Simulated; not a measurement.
# Amorphous Si2O: valence band and core levels

How wide do site differences make the core lines of amorphous Si2O?

Program: an electronic-structure code. Level of theory: DFT, PBE, plane-wave PAW, scalar-relativistic; PAW set soft_1. Results are calculated unless marked as measured.

## Step 1: Starting point

The cell holds 42 atoms: 28 Si and 14 O. Cell: a = 9.136 Å, b = 9.136 Å, c = 9.136 Å, α = 90.0°, β = 90.0°, γ = 90.0°. How the cell was made: glass; density 2.2 g/cm³; hottest run set to 3200 K; random start, relaxed, three short dynamics runs, relaxed.

## Step 2: Relaxing the atoms

Random starting positions are first pushed apart, with loose settings.

Input file input.yaml:

```yaml
crystal:
  lattice:
    - [9.1363297067, 0.0, 0.0]
    - [0.0, 9.1363297067, 0.0]
    - [0.0, 0.0, 9.1363297067]
  atoms:
    - { symbol: Si, position: [0.5381643515, 0.3432708698, 0.3690672398] }
    - { symbol: Si, position: [0.3744967656, 0.9874449902, 0.6327562726] }
    - { symbol: Si, position: [0.6743239305, 0.3299634554, 0.6799176612] }
    - { symbol: Si, position: [0.1229723749, 0.051729232, 0.8501913468] }
    - { symbol: Si, position: [0.7852109593, 0.048083487, 0.2074392662] }
    - { symbol: Si, position: [0.1222823988, 0.1863363187, 0.4972679127] }
    - { symbol: Si, position: [0.7594665768, 0.5398572043, 0.1068800786] }
    - { symbol: Si, position: [0.8661860785, 0.1396589096, 0.4396577575] }
    - { symbol: Si, position: [0.8869644908, 0.4541357016, 0.5392471125] }
    - { symbol: Si, position: [0.9704891521, 0.2759831364, 0.8947901879] }
    - { symbol: Si, position: [0.3618555214, 0.3120410174, 0.8812891944] }
    - { symbol: Si, position: [0.692619621, 0.799769674, 0.9736249402] }
    - { symbol: Si, position: [0.6312633535, 0.6540000793, 0.5922215684] }
    - { symbol: Si, position: [0.9092304262, 0.7674444127, 0.5336816651] }
    - { symbol: Si, position: [0.3136245277, 0.7813993248, 0.8275204226] }
    - { symbol: Si, position: [0.993796309, 0.8349731186, 0.059263361] }
    - { symbol: Si, position: [0.2629831049, 0.9573361407, 0.2082181025] }
    - { symbol: Si, position: [0.1858680967, 0.300574467, 0.1128111036] }
    - { symbol: Si, position: [0.1180704, 0.5764275422, 0.1735773013] }
    - { symbol: Si, position: [0.9959721602, 0.5497892801, 0.8717219346] }
    - { symbol: Si, position: [0.8721044824, 0.8852744206, 0.7840334477] }
    - { symbol: Si, position: [0.5584815295, 0.7641263582, 0.2278907228] }
    - { symbol: Si, position: [0.5224987582, 0.620571431, 0.8968786779] }
    - { symbol: Si, position: [0.1834717959, 0.7263611843, 0.4804130699] }
    - { symbol: Si, position: [0.5650948396, 0.1576512319, 0.991567001] }
    - { symbol: Si, position: [0.1772278738, 0.3687763359, 0.7032966032] }
    - { symbol: Si, position: [0.6142680629, 0.0508323907, 0.5155355364] }
    - { symbol: Si, position: [0.346549719, 0.5793088767, 0.6494391724] }
    - { symbol: O, position: [0.078292313, 0.5506164191, 0.6042520828] }
    - { symbol: O, position: [0.0839996124, 0.1795543712, 0.0334044191] }
    - { symbol: O, position: [0.2216820804, 0.0318958145, 0.5868940968] }
    - { symbol: O, position: [0.8160947175, 0.1080219053, 0.8756755217] }
    - { symbol: O, position: [0.2403994147, 0.0005807642, 0.4183958948] }
    - { symbol: O, position: [0.3008196212, 0.3557845645, 0.3182157357] }
    - { symbol: O, position: [0.7804222412, 0.3707106303, 0.8387663828] }
    - { symbol: O, position: [0.6755167866, 0.6821921528, 0.7693038214] }
    - { symbol: O, position: [0.6361124619, 0.0036341032, 0.1016182778] }
    - { symbol: O, position: [0.4443717562, 0.1835842501, 0.4031862984] }
    - { symbol: O, position: [0.3495613808, 0.4311078682, 0.7253692944] }
    - { symbol: O, position: [0.6686669301, 0.9630253846, 0.6937746558] }
    - { symbol: O, position: [0.5128368702, 0.1520218222, 0.7857941602] }
    - { symbol: O, position: [0.6320584839, 0.5053204698, 0.7109522832] }
kpoints:
  mp_grid: { grid: [1, 1, 1] }
scf:
  occupations: { method: fermi_dirac, width: 0.1 }
  n_extra_bands: 27
hamiltonian:
  xc: pbe
  pseudopotentials: { kind: paw, paw: { folder: soft_1 } }
output:
  forces: true
basis:
  ecutwfc: 320
relax:
  f_tol: 0.2
  max_steps: 25
```

On the command line:

```
$ dft run input.yaml --threads 8 --pin off --max-ram 23552MiB --backend cpu --events-out ev --progress --plain --runs-dir out
```

Numbers of over 12 decimals in the logs are rounded to 6 here.

Log:

```text
Warning: basis.ecutwfc = 320 eV is below the records' recommended 420 eV, and the density's cutoff is lower with it unless basis.ecutrho_ratio is high enough to keep the records' density cutoff: compare with a run at a higher cutoff
scf.n_extra_bands = 27 over 98 filled bands (N_el = 196.0): the run solves 125 bands
Engine: dft, aarch64-unknown-linux-gnu
Pseudopotentials: kind: paw
Pseudopotential: Si, paw, valence charge 4, recommended cutoff 420 eV (normal), soft_1/Si.paw
Pseudopotential: O, paw, valence charge 6, recommended cutoff 420 eV (normal), soft_1/O.paw
Functional definition: PBE
  parameter kappa = 0.804
  parameter beta = 0.066725
  exchange = pbe_x(kappa = kappa, mu = beta*pi^2/3)
  correlation = pbe_c(beta = beta)
Crystal: 42 atoms, lattice volume = 762.632 Å³
Basis set: ecut = 320 eV, 9843 PW (Γ), exchange–correlation on 108×108×108 points (8 copies of the dense FFT grid, shifted against one another)
Bands: 125, of which v1, the nominal top of the filled ones, is band 98 counted from 1 (97 counted from 0)
Symmetry: 1 space group operations
Space group: P1 (ITA 1), of the structure as read, at distance tolerance 9.1e-5 Å
k-points: 1
Non-local potential: Si, projectors of the file, l = 0: 2, l = 1: 2, l = 2: 1
Non-local potential: O, projectors of the file, l = 0: 2, l = 1: 2, l = 2: 1
PAW form: soft (Blöchl's): semilocal exchange-correlation on the pseudo side does not see the compensation charge
PAW one-centre angular grid: Si, 110 points (default); XC on 64 Gauss nodes
PAW one-centre angular grid: O, 110 points (default); XC on 64 Gauss nodes
Initial density: superposition of atomic densities (chi_scale 0.1, normalization cell, long waves 50 % of neutral atoms (reshape's long-wave potential 1.50 eV rms, cloud 1.77 Å wide))
Initial wavefunctions: pseudopotential atomic-orbital guess
Functional: x = pbe(κ = 0.804, μ = 0.219515), c = pbe(β = 0.066725)
SCF iter   1: F=—  HF=-25716.180686 eV  |F-HF|=—  |Δ(HF+E_count)|=         —  Δρ=8.39e-2  dr2=1.59e2  ethr=3.10e-3  ⟨swp⟩=8.0  Hψ=614  notcnv=0
preconditioner: auto → Kerker (q_TF=auto, 2.175 Å⁻¹)  [metal: Δε(μ)=0.158 eV  Ē_g=7.099 eV  σ=0.100 eV  W_gap=0.37  n_scr=146 (ndim 8)  ℏωp=18.1 eV  f_vac=0.000  D(μ)=20.38/eV (n_scr^D=146)]
SCF iter   2: F=—  HF=-25704.915327 eV  |F-HF|=—  |Δ(HF+E_count)|=    1.13e1  Δρ=3.84e-2  dr2=4.72e1  ethr=3.10e-3  ⟨swp⟩=3.0  Hψ=285  notcnv=0
SCF iter   3: F=—  HF=-25699.652581 eV  |F-HF|=—  |Δ(HF+E_count)|=    5.26e0  Δρ=1.57e-2  dr2=4.29e0  ethr=3.10e-3  ⟨swp⟩=6.0  Hψ=409  notcnv=0
SCF iter   4: F=—  HF=-25699.168701 eV  |F-HF|=—  |Δ(HF+E_count)|=   4.84e-1  Δρ=6.20e-3  dr2=7.95e-1  ethr=2.19e-3  ⟨swp⟩=3.0  Hψ=168  notcnv=0
SCF iter   5: F=—  HF=-25699.097577 eV  |F-HF|=—  |Δ(HF+E_count)|=   7.11e-2  Δρ=2.78e-3  dr2=1.25e-1  ethr=4.06e-4  ⟨swp⟩=3.0  Hψ=207  notcnv=0
[...]
relax step   2: F+E_penalty+E_count = -25709.59544123 eV  Δ(F+E_penalty+E_count) = -1.050e1 eV  max|allowed force component| = 9.317e0 eV/Å  Δτ_max = 0.1948 Å  (7 SCF iters, dr2 threshold 1.00e-4 eV, accepted)
relax step   5: F+E_penalty+E_count = -25725.92428174 eV  Δ(F+E_penalty+E_count) = -3.130e0 eV  max|allowed force component| = 1.817e0 eV/Å  Δτ_max = 0.1941 Å  (8 SCF iters, dr2 threshold 1.00e-4 eV, accepted)
relax step  10: F+E_penalty+E_count = -25735.84160866 eV  Δ(F+E_penalty+E_count) = -1.074e0 eV  max|allowed force component| = 1.097e0 eV/Å  Δτ_max = 0.1954 Å  (6 SCF iters, dr2 threshold 1.00e-4 eV, accepted)
relax step  15: F+E_penalty+E_count = -25740.46840978 eV  Δ(F+E_penalty+E_count) = -7.507e-1 eV  max|allowed force component| = 5.990e-1 eV/Å  Δτ_max = 0.1983 Å  (6 SCF iters, dr2 threshold 1.00e-4 eV, accepted)
relax step  20: F+E_penalty+E_count = -25742.88061907 eV  Δ(F+E_penalty+E_count) = -4.132e-1 eV  max|allowed force component| = 4.252e-1 eV/Å  Δτ_max = 0.1991 Å  (6 SCF iters, dr2 threshold 1.00e-4 eV, accepted)
relax step  25: F+E_penalty+E_count = -25743.99449250 eV  Δ(F+E_penalty+E_count) = -2.361e-1 eV  max|allowed force component| = 3.952e-1 eV/Å  Δτ_max = 0.1954 Å  (10 SCF iters, accepted)
Step failed. What follows is not a result of the run: it is the report of the last solve that finished, which converged after 10 SCF iterations.
Free energy (F): -25743.994493 eV
Harris-Foulkes:  -25743.994492 eV  (|F-HF|=1.22e-8)
Internal energy: -25743.946524 eV  (E = F + TS)
E sigma→0 (E₀):  -25743.970508 eV
Entropy (-TS):   -0.047968 eV (-1.142 meV/atom)
Fermi energy:    5.179870 eV
--- Per-component energies (eV) ---
  E_band       = -489.860740
  E_kinetic    = 3528.489363
  E_local      = -9794.886809  (includes V_loc(G=0)·N_el)
  E_nonlocal   = 1329.835698
  E_hartree    = 3847.409609
  E_xc         = -2577.863874
  E_vxc        = -2607.865703  (∫ρ·V_xc dr)
  E_paw        = -16589.023789  (= ΣΔE_a)
  E_vpaw       = -640.288312  (= ΣTr[D̂ρ^β])
  E_aug_tail   = 0.033727  (compensation charges beyond the density's cutoff)
  E_ewald      = -5487.940449
  E_smearing   = -0.047968  (= −TS)
  E_closure    = -0.000000  (closes the sum)
  Σ components = -25743.994493   (vs F -25743.994493, Δ=0.00e0)
--- Forces (eV/Å), atoms counted from 1 ---
  atom   1  Si    -0.03447731    -0.00119024     0.16666361
  atom   2  Si     0.05603445    -0.04388021     0.15509095
  atom   3  Si     0.00309737     0.02859389     0.12034229
  atom   4  Si    -0.07914930    -0.03124905     0.01324564
  atom   5  Si    -0.24717808     0.02262565    -0.08376216
  atom   6  Si    -0.22373006    -0.13797670    -0.01009078
  atom   7  Si     0.01290737     0.07121864    -0.03467977
  atom   8  Si     0.04382049     0.05893710     0.02586955
[...]
atom  39  O      0.08483617     0.02206257     0.01332636
  atom  40  O     -0.06304488     0.10883400    -0.03057647
  atom  41  O     -0.00240962    -0.06974998     0.17384414
  atom  42  O     -0.04637379     0.03024239    -0.07660529
  max |Σ_I F_I| component: 1.66e-4 eV/Å
End of that report.
Error: geometry relaxation did not converge after 25 steps: max|allowed force component| = 3.95e-1 eV/Å (threshold 2.0e-1). Raise `relax.max_steps` over both its present limit and 25, loosen `relax.f_tol`, or start from a geometry closer to equilibrium. Where this run's directory can be resumed (`checkpoint.write`), a resume goes on for up to `relax.max_steps` more
```

Wall time 19 s (8 threads of Arm Neoverse V2, shared host); peak memory 0.52 GiB.

The run stopped before the relaxation met all its tests.

The program's message: “Error: geometry relaxation did not converge after 25 steps: max|allowed force component| = 3.95e-1 eV/Å (threshold 2.0e-1). Raise `relax.max_steps` over both its present limit and 25, loosen `relax.f_ …”

(Continued in part 2 of 8.)

[Logs are printed without paths, hosts, clocks, repeated set-up lines and the standing remarks that a program may print on its own settings, such as how far it seeks lower states.]

[Hosts, paths, dates, database ids (printed as entryN), source tags and the programs' standing remarks are cut or masked in the printed files.]

[Maps of the electrostatic potential energy from the program leave out the sawtooth potential of an applied field or a dipole correction, so their vacuum need not be flat; work functions include it.]
